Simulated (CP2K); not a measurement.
# NEXAFS of imidazole from linear-response TDDFT

Aim: the absorption lines of gas-phase imidazole (C K edge), atom by atom, and how they depend on functional, basis and the core-level correction.

Program: CP2K 2026.2. Level of theory: linear-response TDDFT with core-valence separation, all-electron GAPW. Results are calculated unless marked as measured.

This is a report of a sequence of runs, with most program output left out.

## Step 1: The starting structure

Bond lengths: C1–C2 1.375 Å, C2–N3 1.367 Å, N3–C4 1.366 Å, C1–N5 1.371 Å, C4–N5 1.313 Å, C1–H6 1.082 Å, C2–H7 1.080 Å, N3–H8 1.011 Å, C4–H9 1.082 Å. Angles: C1–C2–N3 105.0°, C1–C2–H7 132.5°, N3–C2–H7 122.5°, C2–C1–N5 110.7°, C2–C1–H6 128.0°, N5–C1–H6 121.3°, C2–N3–C4 107.5°, C2–N3–H8 126.6°, C4–N3–H8 125.9°, N3–C4–N5 111.5°, N3–C4–H9 122.6°, N5–C4–H9 125.9°, C1–N5–C4 105.3°.

## Step 2: Geometry

The start structure is a rough guess, built from the bonding pattern.

run.inp reads:

```
&GLOBAL
  PROJECT mol
  RUN_TYPE GEO_OPT
  PRINT_LEVEL LOW
&END GLOBAL
&MOTION
  &GEO_OPT
    OPTIMIZER BFGS
    MAX_ITER 60
    MAX_FORCE 6.0E-4
    MAX_DR 6.0E-3
    RMS_DR 3.0E-3
  &END GEO_OPT
&END MOTION
&FORCE_EVAL
  &DFT
    BASIS_SET_FILE_NAME BASIS_MOLOPT_UZH
    POTENTIAL_FILE_NAME POTENTIAL_UZH
    CHARGE 0
    &MGRID
      CUTOFF 320
      REL_CUTOFF 40
    &END MGRID
    &SCF
      EPS_SCF 1.0E-6
      MAX_SCF 60
    &END SCF
    &XC
      &XC_FUNCTIONAL PBE
      &END XC_FUNCTIONAL
    &END XC
  &END DFT
  &SUBSYS
    &CELL
      ABC 11 11 11
      PERIODIC XYZ
    &END CELL
    &TOPOLOGY
      &CENTER_COORDINATES
      &END CENTER_COORDINATES
    &END TOPOLOGY
    &COORD
      C    -0.804800   -0.933100    0.078000
      C    -0.894600    0.410900   -0.197000
      N     0.389600    0.874600   -0.120700
      C     1.191100   -0.186400    0.191700
      N     0.496000   -1.293200    0.318100
      H    -1.605700   -1.660200    0.116300
      H    -1.730500    1.053600   -0.431900
      H     0.697000    1.826100   -0.267100
      H     2.262000   -0.092300    0.312700
    &END COORD
    &KIND C
      BASIS_SET TZV2P-MOLOPT-PBE-GTH-q4
      POTENTIAL GTH-PBE-q4
    &END KIND
    &KIND N
      BASIS_SET TZV2P-MOLOPT-PBE-GTH-q5
      POTENTIAL GTH-PBE-q5
    &END KIND
    &KIND H
      BASIS_SET TZV2P-MOLOPT-PBE-GTH-q1
      POTENTIAL GTH-PBE-q1
    &END KIND
  &END SUBSYS
&END FORCE_EVAL
```

The run is started by

```sh
$ OMP_NUM_THREADS=2 cp2k.psmp -i run.inp -o run.out
```

The job ended after 2.5 min (2 threads of Arm Neoverse V1, shared host; peak memory 0.75 GiB).

The optimisation converged. Bond lengths (Å): C1–C2 1.378, C1–N5 1.382, C2–N3 1.383, N3–C4 1.373, C4–N5 1.324, C–H 1.083 to 1.085, N–H 1.014.

## Step 3: C K edge, PBEh(45%), aug-cc-pVDZ

One atom of each bonding pattern is excited: C1 (bonded to C, N and H), C2 (bonded to C, N and H) and C4 (bonded to 2 N and H).

run.inp reads:

```
&GLOBAL
  PROJECT mol
  RUN_TYPE ENERGY
  PRINT_LEVEL LOW
&END GLOBAL
&FORCE_EVAL
  &DFT
    BASIS_SET_FILE_NAME EMSL_BASIS_SETS
    POTENTIAL_FILE_NAME POTENTIAL
    AUTO_BASIS RI_XAS MEDIUM
    CHARGE 0
    &MGRID
      CUTOFF 300
      REL_CUTOFF 50
      NGRIDS 5
    &END MGRID
    &QS
      METHOD GAPW
    &END QS
    &POISSON
      PERIODIC NONE
      PSOLVER WAVELET
    &END POISSON
    &SCF
      SCF_GUESS ATOMIC
      EPS_SCF 1.0E-07
      MAX_SCF 60
    &END SCF
    &XC
      &XC_FUNCTIONAL
        &HYB_GGA_XC_PBEH
          _BETA 0.45
        &END HYB_GGA_XC_PBEH
      &END XC_FUNCTIONAL
      &HF
        FRACTION 0.45
        &MEMORY
          MAX_MEMORY 3600
        &END MEMORY
      &END HF
    &END XC
    &XAS_TDP
      &DONOR_STATES
        DEFINE_EXCITED BY_INDEX
        ATOM_LIST 1 2 4
        STATE_TYPES 1s 1s 1s
        N_SEARCH 5
        LOCALIZE
      &END DONOR_STATES
      TAMM_DANCOFF T
      N_EXCITED 30
      GRID C 150 200
      &KERNEL
        RI_REGION 3
        &XC_FUNCTIONAL
          &HYB_GGA_XC_PBEH
            _BETA 0.45
          &END HYB_GGA_XC_PBEH
        &END XC_FUNCTIONAL
        &EXACT_EXCHANGE
          FRACTION 0.45
        &END EXACT_EXCHANGE
      &END KERNEL
    &END XAS_TDP
    &LOCALIZE
    &END LOCALIZE
  &END DFT
  &SUBSYS
    &CELL
      ABC 13 13 13
      PERIODIC NONE
    &END CELL
    &TOPOLOGY
      &CENTER_COORDINATES
      &END CENTER_COORDINATES
    &END TOPOLOGY
    &COORD
      C    -0.813101   -0.936268    0.078256
      C    -0.899683    0.409895   -0.203552
      N     0.398629    0.878971   -0.123239
      C     1.199601   -0.188869    0.197837
      N     0.496066   -1.302797    0.329066
      H    -1.618321   -1.662454    0.118202
      H    -1.733653    1.058655   -0.441641
      H     0.696930    1.836003   -0.276532
      H     2.273532   -0.093137    0.321603
    &END COORD
    &KIND C
      BASIS_SET aug-cc-pVDZ
      POTENTIAL ALL
    &END KIND
    &KIND N
      BASIS_SET aug-cc-pVDZ
      POTENTIAL ALL
    &END KIND
    &KIND H
      BASIS_SET aug-cc-pVDZ
      POTENTIAL ALL
    &END KIND
  &END SUBSYS
&END FORCE_EVAL
```

Run time: 72 s. Hardware: 2 threads; peak memory 1.6 GiB; 2 min of CPU time.

151 basis functions. The leading line of an atom is its first one with 35 % of the strongest within 2.5 eV of its lowest line over the strength cut. The first lines with a strength over 0.0015, states within 0.01 eV together:

```csv
atom,energy (eV),states,"strength, one atom"
"C1 (bonded to C, N and H)",282.58,1,0.0537
,284.56,1,0.0018
,284.61,1,0.0051
,285.09,1,0.0049
,286.00,1,0.0021
,286.10,1,0.0020
,286.53,1,0.0029
"C2 (bonded to C, N and H)",282.71,1,0.0515
,284.56,1,0.0101
,285.45,1,0.0036
,285.71,1,0.0017
,286.40,1,0.0030
,286.47,1,0.0017
,286.64,1,0.0024
C4 (bonded to 2 N and H),282.86,1,0.0571
,285.34,1,0.0092
,286.24,1,0.0049
,287.08,1,0.0048
,288.28,1,0.0124
,288.66,1,0.0107
,288.93,1,0.0031
```

On this uncorrected scale the thresholds (GW2X ionisation energy less its shift, from the run below) lie at C1 286.3, C2 286.8 and C4 287.5 eV; lines above them are discretised continuum.

Broadened with Gaussians of full width 0.5 eV, alike atoms added (oscillator strength per eV; rows of zeros left out):

| E (eV) | sum | C1 | C2 | C4 |
| --- | --- | --- | --- | --- |
| 282.00 | 0.003 | 0.002 | 0.000 | 0.000 |
| 282.25 | 0.041 | 0.030 | 0.009 | 0.002 |
| 282.50 | 0.178 | 0.093 | 0.058 | 0.026 |
| 282.75 | 0.263 | 0.074 | 0.095 | 0.094 |
| 283.00 | 0.139 | 0.015 | 0.039 | 0.085 |
| 283.25 | 0.025 | 0.001 | 0.004 | 0.020 |
| 283.50 | 0.001 | 0.000 | 0.000 | 0.001 |
| 284.00 | 0.001 | 0.000 | 0.001 | 0.000 |
| 284.25 | 0.010 | 0.003 | 0.006 | 0.000 |
| 284.50 | 0.030 | 0.012 | 0.018 | 0.000 |
| 284.75 | 0.026 | 0.013 | 0.013 | 0.000 |
| 285.00 | 0.019 | 0.011 | 0.003 | 0.005 |
| 285.25 | 0.028 | 0.007 | 0.005 | 0.016 |
| 285.50 | 0.024 | 0.003 | 0.009 | 0.013 |
| 285.75 | 0.014 | 0.004 | 0.007 | 0.003 |
| 286.00 | 0.020 | 0.010 | 0.005 | 0.005 |
| 286.25 | 0.027 | 0.009 | 0.008 | 0.009 |
| 286.50 | 0.025 | 0.007 | 0.013 | 0.005 |
| 286.75 | 0.022 | 0.004 | 0.013 | 0.005 |
| 287.00 | 0.029 | 0.007 | 0.011 | 0.011 |
| 287.25 | 0.045 | 0.020 | 0.016 | 0.009 |
| 287.50 | 0.060 | 0.024 | 0.033 | 0.004 |
| 287.75 | 0.045 | 0.015 | 0.027 | 0.003 |
| 288.00 | 0.037 | 0.015 | 0.012 | 0.011 |
| 288.25 | 0.069 | 0.032 | 0.010 | 0.028 |
| 288.50 | 0.092 | 0.035 | 0.025 | 0.032 |
| 288.75 | 0.080 | 0.018 | 0.034 | 0.028 |
| 289.00 | 0.055 | 0.011 | 0.019 | 0.025 |
| 289.25 | 0.051 | 0.010 | 0.011 | 0.030 |
| 289.50 | 0.055 | 0.017 | 0.010 | 0.029 |
| 289.75 | 0.055 | 0.016 | 0.012 | 0.027 |
| 290.00 | 0.033 | 0.006 | 0.010 | 0.017 |
| 290.25 | 0.017 | 0.004 | 0.004 | 0.009 |
| 290.50 | 0.012 | 0.005 | 0.003 | 0.004 |
| 290.75 | 0.014 | 0.005 | 0.004 | 0.005 |
| 291.00 | 0.017 | 0.008 | 0.003 | 0.005 |
| 291.25 | 0.013 | 0.008 | 0.002 | 0.003 |
| 291.50 | 0.018 | 0.011 | 0.003 | 0.004 |
| 291.75 | 0.019 | 0.011 | 0.005 | 0.004 |
| 292.00 | 0.015 | 0.009 | 0.004 | 0.002 |

## Step 4: GW2X correction, C K edge

Changed: GW2X switched on. The orbitals of the earlier run with this functional and basis are copied in, so most of the SCF is skipped.

Changes to run.inp since step 3:

```diff
@@ -24,3 +24,3 @@
     &SCF
-      SCF_GUESS ATOMIC
+      SCF_GUESS RESTART
       EPS_SCF 1.0E-07
@@ -63,2 +63,4 @@
       &END KERNEL
+      &GW2X
+      &END GW2X
     &END XAS_TDP
```

Wall time 26 s (2 threads); peak memory 1.6 GiB; 44 s of CPU time.

The closing ENERGY line (-224.835 Ha) differs from the SCF total energy (-226.003 Ha); it is printed after the GW2X step and isn't used here.

Against PBEh(45%) in aug-cc-pVDZ, the leading lines move by +5.78 eV (C1, to 288.36), +5.73 eV (C2, to 288.44) and +5.72 eV (C4, to 288.58).

| atom | GW2X shift (eV) | core ionisation energy (eV) | leading line (eV) | term value (eV) |
| --- | --- | --- | --- | --- |
| C1 | 5.78 | 292.08 | 288.36 | 3.72 |
| C2 | 5.73 | 292.52 | 288.44 | 4.08 |
| C4 | 5.72 | 293.25 | 288.58 | 4.67 |

## Step 5: Another functional, C K edge

Changed: functional from PBEh(45%) to PBEh(60%).

Changes to run.inp since step 3:

```diff
@@ -31,3 +31,3 @@
         &HYB_GGA_XC_PBEH
-          _BETA 0.45
+          _BETA 0.60
         &END HYB_GGA_XC_PBEH
@@ -35,3 +35,3 @@
       &HF
-        FRACTION 0.45
+        FRACTION 0.6
         &MEMORY
@@ -56,3 +56,3 @@
           &HYB_GGA_XC_PBEH
-            _BETA 0.45
+            _BETA 0.60
           &END HYB_GGA_XC_PBEH
@@ -60,3 +60,3 @@
         &EXACT_EXCHANGE
-          FRACTION 0.45
+          FRACTION 0.6
         &END EXACT_EXCHANGE
```

Wall time 71 s (2 threads); peak memory 1.6 GiB; 2 min of CPU time.

Against PBEh(45%) in aug-cc-pVDZ, the leading lines move by +3.95 eV (C1, to 286.53), +3.99 eV (C2, to 286.70) and +3.84 eV (C4, to 286.70); the strength of C1's goes from 0.0537 to 0.0627. The next line of C1 over the strength cut lies 2.96 eV higher, against 1.98.

## Step 6: Another basis, C K edge

Changed: basis from aug-cc-pVDZ to pc-2.

Changes to run.inp since step 3:

```diff
@@ -88,3 +88,3 @@
     &KIND C
-      BASIS_SET aug-cc-pVDZ
+      BASIS_SET pc-2
       POTENTIAL ALL
@@ -92,3 +92,3 @@
     &KIND N
-      BASIS_SET aug-cc-pVDZ
+      BASIS_SET pc-2
       POTENTIAL ALL
@@ -96,3 +96,3 @@
     &KIND H
-      BASIS_SET aug-cc-pVDZ
+      BASIS_SET pc-2
       POTENTIAL ALL
```

It took 84 s on 2 threads; peak memory 2.2 GiB; 2.5 min of CPU time.

Against PBEh(45%) in aug-cc-pVDZ, the leading lines move by -0.28 eV (C1, to 282.30), -0.28 eV (C2, to 282.43) and -0.22 eV (C4, to 282.64); the strength of C1's goes from 0.0537 to 0.0564.

```
                     atom  energy (eV)  states  strength, one atom
C1 (bonded to C, N and H)       282.30       1              0.0564
                                284.31       1              0.0021
                                284.80       1              0.0112
                                285.40       1              0.0068
C2 (bonded to C, N and H)       282.43       1              0.0541
                                284.61       1              0.0158
                                285.65       1              0.0061
                                286.62       1              0.0029
 C4 (bonded to 2 N and H)       282.64       1              0.0600
                                285.44       1              0.0145
                                286.45       1              0.0069
                                287.43       1              0.0032
```

## Step 7: Full TDDFT, C K edge

Changed: the Tamm–Dancoff approximation dropped. The orbitals of the earlier run with this functional and basis are copied in, so most of the SCF is skipped.

Changes to run.inp since step 3:

```diff
@@ -24,3 +24,3 @@
     &SCF
-      SCF_GUESS ATOMIC
+      SCF_GUESS RESTART
       EPS_SCF 1.0E-07
@@ -49,3 +49,3 @@
       &END DONOR_STATES
-      TAMM_DANCOFF T
+      TAMM_DANCOFF F
       N_EXCITED 30
```

Wall time 24 s (2 threads); peak memory 1.5 GiB; 41 s of CPU time.

Against PBEh(45%) in aug-cc-pVDZ, the leading lines stay where they were.

## Step 8: A changed run, C K edge

In this try the input is made faulty on purpose, to show what that does.

Changes to run.inp since step 3:

```diff
@@ -88,3 +88,3 @@
     &KIND C
-      BASIS_SET aug-cc-pVDZ
+      BASIS_SET 3-21G*
       POTENTIAL ALL
@@ -92,3 +92,3 @@
     &KIND N
-      BASIS_SET aug-cc-pVDZ
+      BASIS_SET 3-21G*
       POTENTIAL ALL
@@ -96,3 +96,3 @@
     &KIND H
-      BASIS_SET aug-cc-pVDZ
+      BASIS_SET 3-21G*
       POTENTIAL ALL
```

It took 33 s on 2 threads; peak memory 1.2 GiB.

The input has a fault: the basis is far too small. Against PBEh(45%) in aug-cc-pVDZ, the leading lines move by -1.21 eV (C1, to 281.37), -1.24 eV (C2, to 281.47) and -1.11 eV (C4, to 281.75); the strength of C1's goes from 0.0537 to 0.0501. The next line of C1 over the strength cut lies 2.24 eV higher, against 1.98.

| atom | energy (eV) | states | strength, one atom |
| --- | --- | --- | --- |
| C1 (bonded to C, N and H) | 281.37 | 1 | 0.0501 |
|  | 283.61 | 1 | 0.0026 |
|  | 285.37 | 1 | 0.0236 |
|  | 286.51 | 1 | 0.0096 |
| C2 (bonded to C, N and H) | 281.47 | 1 | 0.0492 |
|  | 285.11 | 1 | 0.0302 |
|  | 286.18 | 1 | 0.0187 |
|  | 287.30 | 1 | 0.0162 |
| C4 (bonded to 2 N and H) | 281.75 | 1 | 0.0532 |
|  | 286.03 | 1 | 0.0279 |
|  | 286.91 | 1 | 0.0127 |
|  | 287.92 | 1 | 0.0270 |

## Step 9: The C K edge level by level

| level | exact exchange (%) | C1 (eV) | C2 (eV) | C4 (eV) |
| --- | --- | --- | --- | --- |
| PBEh(45%) | 45 | 282.58 | 282.71 | 282.86 |
| PBEh(60%) | 60 | 286.53 | 286.70 | 286.70 |
| PBEh(45%) + GW2X | 45 | 288.36 | 288.44 | 288.58 |

Leading lines.

## Step 10: Summary of results

```
C 1s ionisation energy, PBEh(45%) + GW2X  : C1 292.08, C2 292.52 and C4 293.25 eV
C K edge, leading lines, PBEh(45%) + GW2X : C1 288.36 eV, C2 288.44 eV and C4 288.58 eV
```

**Reading.** At the C K edge the leading line of C1 moves from 282.6 eV (PBEh(45%)) to 286.5 eV (PBEh(60%)); with GW2X it lies at 288.4 eV (PBEh(45%)). At PBEh(45%) + GW2X the leading lines run from C1 (bonded to C, N and H) to C4 (bonded to 2 N and H) over 0.22 eV. Lines are vertical, at one geometry, with no vibrational structure. GW2X ionisation energies and lines can be off by 1 to 2 eV either way, and a good line position may hide errors that cancel. These values hold no scalar relativity, about 0.1 eV for C 1s. Rydberg lines, and the discretised continuum above threshold, depend on the basis and the box.

[Logs are printed without paths, hosts, clocks, repeated set-up lines and the standing remarks that a program may print on its own settings, such as how far it seeks lower states.]

[Hosts, paths, dates, database ids (printed as entryN), source tags and the programs' standing remarks are cut or masked in the printed files.]
